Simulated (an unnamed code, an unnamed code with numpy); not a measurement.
# GaAs: Seebeck coefficient, 900 K against p-type doping, fitted and tested on a withheld row

System: GaAs, 1 Ga and 1 As in the cell, space group F-43m. Cell as run: a = 4.006, b = 4.006, c = 4.006 Å, angles 60.0, 60.0, 60.0°, 2 atoms. From the study “Band extrema and thermoelectric coefficients of GaAs”.

Method: DFT r2SCAN, scalar-relativistic, plane waves, PAW; PAW set soft_1 (unnamed code). Settings shared by all rows: cutoff 500 eV. The valence top is 3-fold degenerate, so holes have several branches whose masses depend on direction. Spin–orbit coupling, left out here, would split a branch off, which lowers the hole density of states and the p-type Seebeck coefficient. Semilocal functionals usually give gaps that are too small, and light masses that are too light along with them. Spin–orbit coupling is left out, which can shift and split bands of the heavier elements.

Boltzmann transport in rigid bands with a constant relaxation time, without phonon drag. Mean of the diagonal.

Results; the value marked ? is withheld:

| p-type doping (cm⁻³) | Seebeck coefficient, 900 K (μV/K) |
| --- | --- |
| 1.000e17 | 274.7 |
| 1.000e18 | 652.9 |
| 3.000e18 | 569.3 |
| 1.000e19 | ? |
| 3.000e19 | 373.0 |
| 1.000e20 | 271.1 |
| 3.000e20 | 182.6 |
| 1.000e21 | 103.2 |

Fit the rows given and predict the Seebeck coefficient, 900 K at p-type doping = 1.000e19 cm⁻³.

**Law.** For a non-degenerate semiconductor the Seebeck coefficient moves by (k/e) ln 10 = 198 μV/K for each decade of carriers, a straight line in log10 n. Only rows with |S| over 200 μV/K (a picked bound, near the onset of degeneracy) and past any maximum of |S| are used. In symbols, S = c0 + c1 log10 n, with Seebeck coefficient, 900 K in μV/K.

**Fit.** Least squares on 3 rows: the means are 19.318 for log10 n and 404.467 for the value; the sums about the means are Sxx = 1.19769 and Sxy = -234.584. So c1 = Sxy/Sxx = -195.864 and c0 = 404.467 − c1 × 19.318 = 4188.18.

```csv
p-type doping (cm⁻³),log10 n,computed,fit,computed − fit
3.000e18,18.477,569.3,569.20,0.10
3.000e19,19.477,373.0,373.34,-0.34
1.000e20,20,271.1,270.90,0.20
```

The slope is -196 μV/K a decade, 99 % of the non-degenerate 198.

**Prediction.** At p-type doping = 1.000e19 cm⁻³, log10 n = 19, so the law predicts 466.76 μV/K. The computed value is 467.0 μV/K, 0.24 above the prediction (0.1 % of it). The row lies between fitted rows, so this is an interpolation.

Wall times in the study that this comes from, which may hold more runs than are used here (unnamed code, r2SCAN, GaAs, 2 atoms, cutoff 500 eV), all on 4 threads of Intel Xeon at 2.50GHz (Skylake/Cascade Lake), shared host:

| run | k-mesh | dense mesh | runs | wall time |
| --- | --- | --- | --- | --- |
| SCF | 6×6×6 | – | 1 | 2.9 s |
| cell relaxation | 8×8×8 | – | 2 | 6.4 to 14 s each |
| SCF, dense-mesh levels and bands, from a saved state | 8×8×8 | 18×18×18 | 1 | 12 s |
| SCF and states at listed k-points, from a saved state | 8×8×8 | – | 3 | 3.8 to 11 s each |

Each time is that of one step. Some steps read the files of earlier runs, which need not all be listed here.

[Launcher and loader lines and one remark on files are left out of these logs.]

[Logs are printed without paths, hosts, clocks, repeated set-up lines and the standing remarks that a program may print on its own settings, such as how far it seeks lower states.]

[Hosts, paths, dates, database ids (printed as entryN), source tags and the programs' standing remarks are cut or masked in the printed files.]
